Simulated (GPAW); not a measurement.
**Ballistic transport through ethene-1,2-dithiol between two Pt chains, from relaxation to T(E)**

The cell holds 22 atoms: 16 Pt, 2 S, 2 H and 2 C. Cell: a = 9.427 Å, b = 9.000 Å, c = 42.874 Å, α = 90.0°, β = 90.0°, γ = 90.0°. Regions: left lead, 8 atoms (8 Pt); channel, 6 atoms (2 S, 2 H and 2 C); right lead, 8 atoms (8 Pt). Vacuum lies along a and b. The structure is stacked along c, and the current runs across the ab planes.

* method: GPAW LCAO, PAW setups; Landauer transmission from Green's functions with principal layers (ASE), zero bias (and 2 further levels or steps)
* program: GPAW 26.7.0
* settings of one run: DZP basis, PBE, grid spacing 0.2 Å, smearing width 0.1 eV, energies (-2, 2, 0.025) eV, broadening 0.0001 eV, 1×1×2 SCF mesh, 10 k-points along the leads, period 12 Å, temperature 300 K, bias (0.1, 0.2, 0.5, 1, 1.5, 2) V
* cost: 7 runs, 67 min in all on 1 thread of Arm Neoverse V1, shared host (the runs of this entry)
* notes: The leads kept an estimated spacing and the cell its length, so the junction may be under some tension or compression. The geometry comes from the orbital basis, which tends to overbind, and kept the symmetry of the start, so a structure of lower symmetry may lie lower. The run had no spin polarisation, so a magnetic state, which chains and small molecules with open shells often have, wasn’t tested. Spin-orbit coupling is left out, which matters for the heavy atoms here. Semilocal functionals put molecular levels too near the Fermi level, so such conductances usually come out too high, and chain electrodes have a sharper density of states than real ones. The currents use the zero-bias T(E) throughout, which holds only while the bias is small against the distance to the nearest feature.
* conductance: 0.262 G₀
* transmission at the Fermi level, mean of the spins: 0.235
* thermopower: -60.8 μV/K

In the dzp basis the junction conducts 0.262 G₀ at 300 K, with T = 0.235 a spin at the Fermi level; no smaller basis tried comes within 10 % of that conductance. Relaxation moved atoms by up to 0.72 Å and took the conductance from 0.912 to 0.262 G₀, as a ratio a larger change than the step from dzp to the minimal basis.

## Geometry or basis: what sets the conductance of a Mo chain with CO on top of one atom

The cell holds 19 atoms: 17 Mo, 1 C and 1 O. Its edges and angles: a = 9.000 Å, b = 9.000 Å, c = 38.250 Å, α = 90.0°, β = 90.0°, γ = 90.0°. Regions: left lead, 8 atoms (8 Mo); channel, 3 atoms (1 Mo, 1 C and 1 O); right lead, 8 atoms (8 Mo). Vacuum lies along a and b. The structure is stacked along c, and the current runs across the ab planes.

| Property | Result |
| --- | --- |
| method | GPAW LCAO, PAW setups; Landauer transmission from Green's functions with principal layers (ASE), zero bias (and 2 further levels or steps) |
| program | GPAW 26.7.0 |
| settings of one run | DZP basis, PBE, grid spacing 0.18 Å, smearing width 0.1 eV, energies (-2, 2, 0.025) eV, broadening 0.0001 eV, 1×1×2 SCF mesh, 10 k-points along the leads, period 11.25 Å, temperature 300 K, bias (0.1, 0.2, 0.5, 1, 1.5, 2) V |
| cost | 7 runs, 2.1 h in all on 1 thread of Arm Neoverse V1, shared host (the runs of this entry) |
| notes | This run has no spin polarisation, although Mo can carry a moment. The leads kept an estimated spacing and the cell its length, so the junction may be under some tension or compression. The geometry comes from the orbital basis, which tends to overbind, and kept the symmetry of the start, so a structure of lower symmetry may lie lower. The run had no spin polarisation, so a magnetic state, which chains and small molecules with open shells often have, wasn’t tested. The currents use the zero-bias T(E) throughout, which holds only while the bias is small against the distance to the nearest feature. |
| conductance | 3.67 G₀ |
| transmission at the Fermi level, mean of the spins | 3.68 |

In the dzp basis the junction conducts 3.67 G₀ at 300 K, with T = 3.68 a spin at the Fermi level; the sz basis reaches that conductance within 10 %. Relaxation moved atoms by up to 0.97 Å and took the conductance from 4.40 to 3.67 G₀, as a ratio a larger change than the step from dzp to the minimal basis.

[Hosts, paths, dates, database ids (printed as entryN), source tags and the programs' standing remarks are cut or masked in the printed files.]
